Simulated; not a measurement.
# Calculated records

```
GaSnAs2: relaxing a made-up structure
1.0
    -3.07668    3.07668    6.01012
     3.07668   -3.07668    6.01012
     3.07668    3.07668   -6.01012
Sn As Ga
2 4 2
Direct
  0.25000 0.75000 0.50000
  0.50000 0.50000 0.00000
  0.09082 0.62500 0.96582
  0.87500 0.90918 0.53418
  0.65918 0.12500 0.03418
  0.37500 0.34082 0.46582
  0.75000 0.25000 0.50000
  0.00000 0.00000 0.00000
# method: DFT, PBE, plane-wave PAW, files of the set soft_1, scalar-relativistic, no spin, cell and ions relaxed at zero pressure; PAW set soft_1 (and 1 further level or step)
# program: unnamed code
# settings of one run: cutoff 420 eV, 7×7×7 k-mesh, Fermi-Dirac occupations, smearing width 0.05 eV, PAW set soft 1
# cost: 2 runs, 2.7 min in all on 4 threads of Arm Neoverse V1, shared host (the runs of this entry)
# notes: Bands cross the Fermi level, so it is a metal or semimetal at this level.
# space group, relaxed: I-42d
# conventional cell: a = 6.153, b = 6.153, c = 12.020 Å; α = 90.0°, β = 90.0°, γ = 90.0°
# volume per atom: 28.45 Å³ (guess 25.89)
```

[Logs are printed without paths, hosts, clocks, repeated set-up lines and the standing remarks that a program may print on its own settings, such as how far it seeks lower states.]

[Hosts, paths, dates, database ids (printed as entryN), source tags and the programs' standing remarks are cut or masked in the printed files.]
